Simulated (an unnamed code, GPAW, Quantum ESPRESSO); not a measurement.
# CaPb3S4 (Ca on 25 % of the Pb sites, one arrangement): spectral function in the small cell's zone, part 7 of 8

Wanted: the spectral function A(k,E) of CaPb3S4 (Ca on 25 % of the Pb sites, one arrangement) along the parent's path. Spin–orbit coupling is left out of the bands unless a step names it.

unnamed code, Quantum ESPRESSO 7.5 and GPAW 26.7.0; DFT, PBEsol, plane-wave PAW, default files, scalar-relativistic (the session's first sound run).

So far, gap on the k-mesh (eV): step 3 (unfolding onto the small cell, PBEsol) 0.516; step 4 (the same cell in Quantum ESPRESSO) 0.527; step 7 (the same cell in GPAW, PBEsol, GPAW) 0.466.

The structure was built from a prototype and need not be the compound's stable phase.

## Step 8: GPAW with atomic orbitals

This step: DFT, PBEsol, PAW datasets of GPAW, numerical atomic orbitals (LCAO), scalar-relativistic (GPAW 26.7.0).

An atomic-orbital basis pays off in large cells; this run shows what it costs in accuracy.

File run.py:

```python
import json
import numpy as np
from ase import Atoms
from ase.parallel import paropen
from gpaw import GPAW, PW, FermiDirac, Mixer, MixerDif, setup_paths

setup_paths.insert(0, '.')
atoms = Atoms(['Pb', 'Pb', 'Pb', 'Pb', 'Pb', 'Ca', 'Ca', 'Pb', 'S', 'S', 'S', 'S', 'S', 'S', 'S', 'S'],
              cell=[[0.0, -5.870125, -5.870125], [5.870125, 5.870125, 0.0], [5.870125, 0.0, 5.870125]],
              scaled_positions=[[0.5, 0.0, 0.0], [0.5, 0.5, 0.0], [0.5, -0.0, 0.5], [0.5, 0.5, 0.5], [-0.0, -0.0, 0.0], [-0.0, 0.5, 0.0], [0.0, 0.0, 0.5], [0.0, 0.5, 0.5], [0.238967, 0.25, 0.25], [0.244071, 0.744071, 0.244071], [0.244071, 0.244071, 0.744071], [0.238967, 0.75, 0.75], [0.761033, 0.25, 0.25], [0.755929, 0.755929, 0.255929], [0.755929, 0.255929, 0.755929], [0.761033, 0.75, 0.75]],
              pbc=(True, True, True))
params = dict(mode='lcao',
              xc='PBEsol',
              kpts={'size': (4, 4, 4), 'gamma': True},
              occupations=FermiDirac(0.02),
              nbands=-21,
              maxiter=200,
              txt='gs.txt',
              basis='dzp',
              h=0.2)
atoms.calc = calc = GPAW(**params)
atoms.get_potential_energy()
ef = calc.get_fermi_level()
nk, ns = len(calc.get_ibz_k_points()), calc.get_number_of_spins()
out = dict(free=atoms.get_potential_energy(force_consistent=True), ef=ef, nel=calc.get_number_of_electrons(), cell=atoms.cell[:], frac=atoms.get_scaled_positions(wrap=False),
           eig=[[calc.get_eigenvalues(k, s) for k in range(nk)] for s in range(ns)], forces=atoms.get_forces(apply_constraint=False))
out['site_potential'] = calc.get_atomic_electrostatic_potentials()
dos = calc.dos(shift_fermi_level=False)
e = ef + np.arange(-30, 12, 0.05)
out['e'], out['dos'] = e - ef, dos.raw_dos(e, width=0.1)
kpts = [[0.0, 0.0, 0.0], [-0.1, 0.1, 0.0], [-0.2, 0.2, 0.0], [-0.3, 0.3, 0.0], ..., [0.0, 0.125, 0.125]]  # list cut here
bands = calc.fixed_density(kpts=kpts, symmetry='off', txt='bands.txt')
out['band_e'] = [[bands.get_eigenvalues(k, s) for k in range(len(kpts))] for s in range(ns)]
bands.write('bands.gpw', mode='all')
with paropen('out.json', 'w') as f:
    json.dump(out, f, default=lambda a: a.tolist())
```

Run with:

```bash
gpaw-setup -f PBEsol Pb > setup.log
gpaw-setup -f PBEsol Ca > setup.log
gpaw-setup -f PBEsol S > setup.log
OMP_NUM_THREADS=1 mpirun -n 4 gpaw python run.py > run.log
```

What it wrote:

```text
__  _  _
 | _ |_)|_||  |
 |__||  | ||/\| - 26.7.0

units:  Angstrom and eV
cores:  4
OpenMP: True

Versions:

Paths:

Git-hashes:

OMP_NUM_THREADS: 1

Environment variables:
  GPAW_CPUPY:          False
  GPAW_DEBUG:          False
  GPAW_MPI_BACKEND:    cgpaw
  GPAW_MPI_OPTIONS:    None
  GPAW_NO_C_EXTENSION: False
  GPAW_NO_GPU_MPI:     False
  GPAW_TRACE:          False
  GPAW_USE_GPUS:       False

Input parameters:
  mode=LCAO(),
  basis={'default': 'dzp'},
  h=0.2,
  kpts=MonkhorstPack(size=(4, 4, 4), gamma=True),
  maxiter=200,
  nbands=-21,
  occupations=Occupations(name='fermi-dirac', width=0.02, fixmagmom=False),
  xc=XC(name='PBEsol')

                         Pb     S
                Ca     S

                  Ca     S

         Pb     S      Pb     S

              Pb     S

                Pb     S
       Pb     S

Atoms  # Å, Bohr magnetons
|    | symbol |        x |         y |         z |    initial magnetic moments |
|----|--------|----------|-----------|-----------|-----------------------------|
|  0 |     Pb | 0.000000 | -2.935062 | -2.935062 | ( 0.0000,  0.0000,  0.0000) |
|  1 |     Pb | 2.935062 |  0.000000 | -2.935062 | ( 0.0000,  0.0000,  0.0000) |
|  2 |     Pb | 2.935062 | -2.935062 |  0.000000 | ( 0.0000,  0.0000,  0.0000) |
|  3 |     Pb | 5.870125 |  0.000000 |  0.000000 | ( 0.0000,  0.0000,  0.0000) |
|  4 |     Pb | 0.000000 |  0.000000 |  0.000000 | ( 0.0000,  0.0000,  0.0000) |
|  5 |     Ca | 2.935062 |  2.935062 |  0.000000 | ( 0.0000,  0.0000,  0.0000) |
|  6 |     Ca | 2.935062 |  0.000000 |  2.935062 | ( 0.0000,  0.0000,  0.0000) |
|  7 |     Pb | 5.870125 |  2.935062 |  2.935062 | ( 0.0000,  0.0000,  0.0000) |
|  8 |      S | 2.935062 |  0.064765 |  0.064765 | ( 0.0000,  0.0000,  0.0000) |
|  9 |      S | 5.800517 |  2.935062 | -0.000000 | ( 0.0000,  0.0000,  0.0000) |
| 10 |      S | 5.800517 | -0.000000 |  2.935062 | ( 0.0000,  0.0000,  0.0000) |
| 11 |      S | 8.805187 |  2.999828 |  2.999828 | ( 0.0000,  0.0000,  0.0000) |
| 12 |      S | 2.935062 | -2.999828 | -2.999828 | ( 0.0000,  0.0000,  0.0000) |
| 13 |      S | 5.939733 |  0.000000 | -2.935062 | ( 0.0000,  0.0000,  0.0000) |
| 14 |      S | 5.939733 | -2.935062 |  0.000000 | ( 0.0000,  0.0000,  0.0000) |
| 15 |      S | 8.805187 | -0.064765 | -0.064765 | ( 0.0000,  0.0000,  0.0000) |

Unit cell  # Å
| periodic |        x |         y |         z |  lengths |     angles |
|----------|----------|-----------|-----------|----------|------------|
|      yes | 0.000000 | -5.870125 | -5.870125 | 8.301610 |  60.000000 |
|      yes | 5.870125 |  5.870125 |  0.000000 | 8.301610 | 120.000000 |
|      yes | 5.870125 |  0.000000 |  5.870125 | 8.301610 | 120.000000 |

Number of symmetries: 4
Symmetry operations  # r_c * U_cc + t_c -> r_c
|   | kind |            matrix            |
|---|------|------------------------------|
| 0 |  E   |  1, 0, 0,  0, 1, 0,  0, 0, 1 |
| 1 |  σ   |  1, 0, 0,  0, 0, 1,  0, 1, 0 |
| 2 |  C2  | -1, 0, 0,  0, 0,-1,  0,-1, 0 |
| 3 |  i   | -1, 0, 0,  0,-1, 0,  0, 0,-1 |

BZ-sampling:
  Number of BZ points: 64
  Number of IBZ points: 24

  Monkhorst-Pack size: [4, 4, 4]
  Monkhorst-Pack shift: [0.125, 0.125, 0.125]

K-points  # in reciprocal-cell coordinates
|     |                                coordinates |     weight |
|-----|--------------------------------------------|------------|
|   0 | (  0.00000000,   0.00000000,   0.00000000) | 0.01562500 |
|   1 | (  0.00000000,   0.25000000,  -0.25000000) | 0.03125000 |
|   2 | (  0.00000000,   0.25000000,   0.00000000) | 0.06250000 |
|   3 | (  0.00000000,   0.25000000,   0.25000000) | 0.03125000 |
|   4 | (  0.00000000,   0.50000000,   0.00000000) | 0.03125000 |
|   5 | (  0.00000000,   0.50000000,   0.25000000) | 0.06250000 |
|   6 | (  0.00000000,   0.50000000,   0.50000000) | 0.01562500 |
|   7 | (  0.25000000,  -0.25000000,  -0.25000000) | 0.03125000 |
|   8 | (  0.25000000,   0.00000000,  -0.25000000) | 0.06250000 |
|   9 | (  0.25000000,   0.00000000,   0.00000000) | 0.03125000 |
| ... |                                            |            |
|  23 | (  0.50000000,   0.50000000,   0.50000000) | 0.01562500 |

basis functions: 300
Spin-components: 1 (collinear spins)
Bands:           97
Projectors:      86
Spin-degeneracy: 2
Datatype:        <class 'complex'>

  Storage: CPU
  Wave functions: 11_174_400 bytes (2_793_600 per core)

Parallelization:
  kpt:    4
  domain: 1
  band:   1

Density:
  Valence electrons: 152.0
  Components: 1
  Grid points: [32 32 32]
  Charge: 0.0  # |e|

Potential:
  Grid points: [32 32 32]

species:
  Pb:
    name:    Lead
    Z:       82.0
    valence: 14
    core:    68
    charge:  0.0  # [|e|]
    compensation charges:
      type: gauss
      rc: 0.38  # [Å]
      lmax: 2
    cutoffs:
      filter: 2.36  # [Å]
      core: 2.43  # [Å]
    projectors
    | kind |    occ | energy [eV] | rcut [Å] |
    |------|--------|-------------|----------|
    |   6s |  2.000 |     -12.024 |    1.259 |
    |   6p |  2.000 |      -3.525 |    1.275 |
    |   5d | 10.000 |     -21.194 |    1.217 |
    |    s |        |      15.187 |    1.259 |
    |    p |        |      23.686 |    1.275 |
    |    d |        |       6.017 |    1.217 |

    LCAO basis set for Pb:
      Name: dzp
      File: Pb.dzp.basis.gz
      Number of radial functions: 7
      Number of spherical harmonics: 23
        l=0, rc=6.8438 Bohr: 6s-sz confined orbital
        l=1, rc=9.8125 Bohr: 6p-sz confined orbital
        l=2, rc=4.5156 Bohr: 5d-sz confined orbital
        l=0, rc=3.9062 Bohr: 6s-dz split-valence wave
        l=1, rc=5.8750 Bohr: 6p-dz split-valence wave
        l=2, rc=2.7969 Bohr: 5d-dz split-valence wave
        l=2, rc=9.8125 Bohr: d-type Gaussian polarization
      Number of RI-basis functions 0

  Ca:
    name:    Calcium
    Z:       20.0
    valence: 10
    core:    10
    charge:  0.0  # [|e|]
    compensation charges:
      type: gauss
      rc: 0.37  # [Å]
      lmax: 2
    cutoffs:
      filter: 2.10  # [Å]
      core: 1.17  # [Å]
    projectors
    | kind |    occ | energy [eV] | rcut [Å] |
    |------|--------|-------------|----------|
    |   3s |  2.000 |     -46.952 |    1.175 |
    |   4s |  2.000 |      -3.764 |    1.175 |
    |   3p |  6.000 |     -27.950 |    1.154 |
    |    p |        |      -0.738 |    1.154 |
    |    d |        |       0.000 |    0.937 |

    LCAO basis set for Ca:
      Name: dzp
      File: Ca.dzp.basis.gz
      Number of radial functions: 11
      Number of spherical harmonics: 29
        l=0, rc=3.8906 Bohr: 3s-sz confined orbital
[...]
Parallelization:
  kpt:    4
  domain: 1
  band:   1

Density:
  Valence electrons: 152.0
  Components: 1
  Grid points: [32 32 32]
  Charge: 0.0  # |e|

Potential:
  Grid points: [32 32 32]

species:
  Pb:
    name:    Lead
    Z:       82.0
    valence: 14
    core:    68
    charge:  0.0  # [|e|]
    compensation charges:
      type: gauss
      rc: 0.38  # [Å]
      lmax: 2
    cutoffs:
      filter: 2.36  # [Å]
      core: 2.43  # [Å]
    projectors
    | kind |    occ | energy [eV] | rcut [Å] |
    |------|--------|-------------|----------|
    |   6s |  2.000 |     -12.024 |    1.259 |
    |   6p |  2.000 |      -3.525 |    1.275 |
    |   5d | 10.000 |     -21.194 |    1.217 |
    |    s |        |      15.187 |    1.259 |
    |    p |        |      23.686 |    1.275 |
    |    d |        |       6.017 |    1.217 |

    LCAO basis set for Pb:
      Name: dzp
      File: Pb.dzp.basis.gz
      Number of radial functions: 7
      Number of spherical harmonics: 23
        l=0, rc=6.8438 Bohr: 6s-sz confined orbital
        l=1, rc=9.8125 Bohr: 6p-sz confined orbital
        l=2, rc=4.5156 Bohr: 5d-sz confined orbital
        l=0, rc=3.9062 Bohr: 6s-dz split-valence wave
        l=1, rc=5.8750 Bohr: 6p-dz split-valence wave
        l=2, rc=2.7969 Bohr: 5d-dz split-valence wave
        l=2, rc=9.8125 Bohr: d-type Gaussian polarization
      Number of RI-basis functions 0

  Ca:
    name:    Calcium
    Z:       20.0
    valence: 10
    core:    10
    charge:  0.0  # [|e|]
    compensation charges:
      type: gauss
      rc: 0.37  # [Å]
      lmax: 2
    cutoffs:
      filter: 2.10  # [Å]
      core: 1.17  # [Å]
    projectors
    | kind |    occ | energy [eV] | rcut [Å] |
    |------|--------|-------------|----------|
    |   3s |  2.000 |     -46.952 |    1.175 |
    |   4s |  2.000 |      -3.764 |    1.175 |
    |   3p |  6.000 |     -27.950 |    1.154 |
    |    p |        |      -0.738 |    1.154 |
    |    d |        |       0.000 |    0.937 |

    LCAO basis set for Ca:
      Name: dzp
      File: Ca.dzp.basis.gz
      Number of radial functions: 11
      Number of spherical harmonics: 29
        l=0, rc=3.8906 Bohr: 3s-sz confined orbital
        l=0, rc=10.7812 Bohr: 4s-sz confined orbital
        l=1, rc=4.4531 Bohr: 3p-sz confined orbital
        l=1, rc=13.9219 Bohr: 4p-sz confined orbital
        l=2, rc=8.8594 Bohr: 3d-sz confined orbital
        l=0, rc=2.2188 Bohr: 3s-dz split-valence wave
        l=0, rc=6.6719 Bohr: 4s-dz split-valence wave
        l=1, rc=2.6406 Bohr: 3p-dz split-valence wave
        l=1, rc=8.6719 Bohr: 4p-dz split-valence wave
        l=2, rc=5.1250 Bohr: 3d-dz split-valence wave
        l=1, rc=10.7812 Bohr: p-type Gaussian polarization
      Number of RI-basis functions 0

  S:
    name:    Sulfur
    Z:       16.0
    valence: 6
    core:    10
    charge:  0.0  # [|e|]
    compensation charges:
      type: gauss
      rc: 0.24  # [Å]
      lmax: 2
    cutoffs:
      filter: 1.77  # [Å]
      core: 1.66  # [Å]
    projectors
    | kind |    occ | energy [eV] | rcut [Å] |
    |------|--------|-------------|----------|
    |   3s |  2.000 |     -17.192 |    0.974 |
    |   3p |  4.000 |      -6.978 |    0.979 |
    |    s |        |      10.020 |    0.974 |
    |    p |        |      20.234 |    0.979 |
    |    d |        |       0.000 |    0.900 |

    LCAO basis set for S:
      Name: dzp
      File: S.dzp.basis.gz
      Number of radial functions: 5
      Number of spherical harmonics: 13
        l=0, rc=5.5156 Bohr: 3s-sz confined orbital
        l=1, rc=6.9375 Bohr: 3p-sz confined orbital
        l=0, rc=3.0469 Bohr: 3s-dz split-valence wave
        l=1, rc=3.9375 Bohr: 3p-dz split-valence wave
        l=2, rc=6.9375 Bohr: d-type Gaussian polarization
      Number of RI-basis functions 0

Reference energy: -3526434.665360  # eV

eigensolver:
  <gpaw.new.lcao.eigensolver.LCAOEigensolver object at 0x404912694ef0>
density mixing:
  MSR1-Mixer
  Pratt-step length: 0.05
  Maximum mixing coefficient: 0.75
  Old densities: 10
  SVD Regularization: 0.005
  Good broyden scale: 1.0
  Trust region scale: 1.0
  Backstep threshold: 4.0
  History deletion threshold: 6.0
  Fourier metric: weight=20.0, sigma=0.015

occupation numbers:
  Fermi-Dirac:
    width: 0.0200  # eV

FastPoissonSolver using
    Stencil: 12*3+1=37 point O(h^6) finite-difference Laplacian
    FFT axes: [np.int64(0), np.int64(1), np.int64(2)]
    FST axes: []

xc functional:
  name: PBEsol with 2 nearest neighbor stencil
interpolation: tri-quintic # 5. degree polynomial

convergence criteria:
- Maximum [total energy] change in last 3 cyles: 0.0005 eV / valence electron
- Maximum integral of absolute [dens]ity change: 0.0001 electrons / valence electron
- Maximum integral of absolute [eigenst]ate change: 4e-08 eV^2 / valence electron
maximum number of iterations: 200

SCF iterations
|iter     |      energy | eigst |  dens |
|---------|-------------|-------|-------|
|iter:   1|  -75.789139 |      c|       |
|iter:   2|  -75.168494 |      c| -1.32 |
|iter:   3|  -73.613065 |      c| -1.36 |
|iter:   4|  -73.584856 |      c| -1.81 |
|iter:   5|  -73.582544c|      c| -2.17 |
|iter:   6|  -73.582289c|      c| -2.79 |
|iter:   7|  -73.582216c|      c| -3.55 |
|iter:   8|  -73.582215c|      c| -3.97 |
|iter:   9|  -73.582215c|      c| -4.57c|

Converged in 9 steps
Energy contributions relative to reference atoms: (reference = -3526434.665360)

Energy contributions:
  Kinetic:          95.590006
  Coulomb:         -95.199521
  Zero:              2.556146
  External:          0.000000
  Xc:              -76.528846
  Entropy:          -0.000000
  Spinorbit:         0.000000
  ----------------------------
  Free energy:     -73.582215
  Extrapolated:    -73.582215

dipole moment: (-188.380480, -5.504563, -5.504563)  # |e|*Ang

Fermi level: 6.336
Eigenvalues  # (at kpt = [0.000, 0.000, 0.000])
| band index |      eig [eV] | occ [0-2] |
|------------|---------------|-----------|
|          0 |       -34.384 |     2.000 |
|        ... |               |           |
|         68 |         4.050 |     2.000 |
|         69 |         4.115 |     2.000 |
|         70 |         4.201 |     2.000 |
|         71 |         4.208 |     2.000 |
|         72 |         4.255 |     2.000 |
|         73 |         4.260 |     2.000 |
|         74 |         6.006 |     2.000 |
|         75 |         6.065 |     2.000 |
|         76 |         6.618 |     0.000 |
|         77 |         6.622 |     0.000 |
|         78 |         6.912 |     0.000 |
|         79 |         6.958 |     0.000 |
|         80 |         8.010 |     0.000 |
|         81 |         8.011 |     0.000 |
|         82 |         8.568 |     0.000 |
|         83 |         8.612 |     0.000 |
|        ... |               |           |
|         96 |        11.505 |     0.000 |

Gap: 0.553 eV
Transition (v -> c):
  (s=0, k=0, n=75, [0.00, 0.00, 0.00]) -> (s=0, k=0, n=76, [0.00, 0.00, 0.00])
No difference between direct/indirect transitions

Forces  # eV/Ang
|        x |        y |        z |
|----------|----------|----------|
|  0.00000 | -0.00000 |  0.00000 |  # Pb   0
|  0.00000 |  0.00000 |  0.00000 |  # Pb   1
|  0.00000 |  0.00000 |  0.00000 |  # Pb   2
|  0.00000 |  0.00000 |  0.00000 |  # Pb   3
|  0.00000 |  0.00000 |  0.00000 |  # Pb   4
|  0.00000 |  0.00000 |  0.00000 |  # Ca   5
|  0.00000 |  0.00000 |  0.00000 |  # Ca   6
|  0.00000 |  0.00000 |  0.00000 |  # Pb   7
|  0.00048 | -0.00575 | -0.00575 |  # S    8
|  0.03414 | -0.00012 | -0.00012 |  # S    9
|  0.03414 | -0.00012 | -0.00012 |  # S   10
|  0.00048 | -0.00575 | -0.00575 |  # S   11
| -0.00048 |  0.00575 |  0.00575 |  # S   12
| -0.03414 |  0.00012 |  0.00012 |  # S   13
| -0.03414 |  0.00012 |  0.00012 |  # S   14
| -0.00048 |  0.00575 |  0.00575 |  # S   15

```

Hardware: 4 MPI ranks of Arm Neoverse V2, shared host.

Numbers from this step:

```yaml
free_energy: -73.5822 eV
fermi_energy: 6.336 eV
gap_on_the_k_mesh: 0.5528 eV
```

A(k,E), total over k along the path and E. Zero: valence-band maximum.

Ten even steps from '_' (0.0 eV⁻¹) to '@' (3.0 eV⁻¹), each cell a mean:
```
====::......______::--..::::----====--++--..::::----......__
__..--====......::::--====--::::______::--__....::..----....
::..::..::::--==--....::..::----::::----**##==++::::..::::==
______..______________::::----____________..::..::::::______
__________________________..__________..::--..::::__________
____________________________________________::..____________
____________________________________________..::____________
__::::..________________....::--..____..::..____::::::..____
@@**....__________....::::====--**%%##++==++==--____..::..__
++**++++--........::::--::..::====++==++++--==++==..____..__
____..::++##++**##==--::::--....____..__________--......==**
________::::::..__......--....__________________..++====....
__________::::__..::----____________________________==--..__
____________..::--______________________________________::::
____________________________________________________________
::::..________________________..::::::____________________..
____..--::..........______..--..______::..____________..::::
__________________....::::..____________::......::::::::____
____________________________________________::::..__________
____________________________________________________________
____________________________________________________________
____________________________________________________________
```
Columns: k along the path (Å⁻¹) from 0 to 4.80 (not evenly spaced); rows upwards: E (eV) from -11.4 to 4.41.

Peaks of A(k,E) at the labelled points: for each region the eleven nearest the zero at most, each over 6 % of that point's highest, and the highest may be left out; weight and spread sum the levels within three half widths or 0.3 eV, so near peaks share levels. Peaks of the spectral function, the first 40 of 61 rows:

```tsv
point	weight on	E (eV)	A (1/eV)	weight near the peak	rms spread of levels (eV)
Γ	total	-6.47	3.537	0.575	0
Γ	total	-2.35	2.054	0.306	0.044
Γ	total	-2.03	12.76	2.893	0.049
Γ	total	2.51	1.106	0.271	0.072
Γ	total	2.65	0.878	0.423	0.165
Γ	total	2.89	1.065	0.437	0.184
Γ	total	3.11	1.187	0.326	0.113
Γ	total	4.03	3.101	0.85	0.087
Γ	total	4.21	2.65	0.85	0.087
X	total	-7.17	3.174	0.499	0
X	total	-5.11	6.134	0.985	0.006
X	total	-3.55	3.319	0.498	0
X	total	-3.19	5.605	1.443	0.103
X	total	-2.97	3.376	1.443	0.103
X	total	-2.47	1.067	0.183	0.092
X	total	2.61	2.774	0.495	0.028
X	total	2.97	3.04	0.476	0.008
X	total	3.29	1.071	0.158	0
U	total	-3.43	2.037	0.499	0.099
U	total	-2.83	4.97	0.792	0.004
U	total	-2.49	1.557	0.311	0.061
U	total	-2.37	0.911	0.526	0.189
U	total	-2.07	1.448	0.316	0.132
U	total	-1.47	1.376	0.216	0
U	total	2.05	1.086	0.169	0
U	total	2.51	1.258	0.195	0
U	total	2.87	1.402	0.209	0
U	total	3.25	0.995	0.335	0.104
U	total	3.45	1.459	0.598	0.178
K	total	-3.43	2.037	0.499	0.099
K	total	-2.83	4.97	0.792	0.004
K	total	-2.49	1.557	0.311	0.061
K	total	-2.37	0.911	0.526	0.189
K	total	-2.07	1.448	0.316	0.132
K	total	-1.47	1.376	0.216	0
K	total	2.05	1.086	0.169	0
K	total	2.51	1.258	0.195	0
K	total	2.87	1.402	0.209	0
K	total	3.25	0.995	0.335	0.104
K	total	3.45	1.459	0.598	0.178
```

Edge weights, by row:

```tsv
state (among the solved points)	E (eV)	k1	k2	k3	weight
valence top	0	0.5	0.5	0.5	0.487
valence top	0	0	0	0	0.02
conduction bottom	0.553	0	0	0.5	0.492
conduction bottom	0.553	0	0.5	0	0.492
```

The DOS has structure finer than the step of the table below, so its rows give means over 1 eV, whole bins alone (the curve runs from -22.9 to 3.32 eV). Peaks (eV: height): -21.6: 66.2, -16.8: 198.

Table of DOS by E, zero at the valence-band maximum; means over each step:

E (eV), DOS (states/eV/cell) and a bar:
```
      -22         10 #####
      -21          2 #
      -20          0 
      -19          0 
      -18          0 
      -17         60 ##############################
      -16          0 
      -15          0 
      -14          0 
      -13          5 ##
      -12         11 ######
      -11          0 
      -10          0 
       -9          1 #
       -8          9 #####
       -7          2 #
       -6          0 
       -5          2 #
       -4          9 #####
       -3         15 #######
       -2         14 #######
       -1          7 ####
        0          0 
        1          2 #
        2          9 ####
```

Levels are drawn here with a half width of 0.05 eV, so heights of A(k,E) don't compare between steps with other widths.

[end of part 7 of 8]

[Logs are printed without paths, hosts, clocks, repeated set-up lines and the standing remarks that a program may print on its own settings, such as how far it seeks lower states.]

[Hosts, paths, dates, database ids (printed as entryN), source tags and the programs' standing remarks are cut or masked in the printed files.]

[Maps of the electrostatic potential energy from the unnamed code leave out the sawtooth potential of an applied field or a dipole correction, so their vacuum need not be flat; work functions include it.]
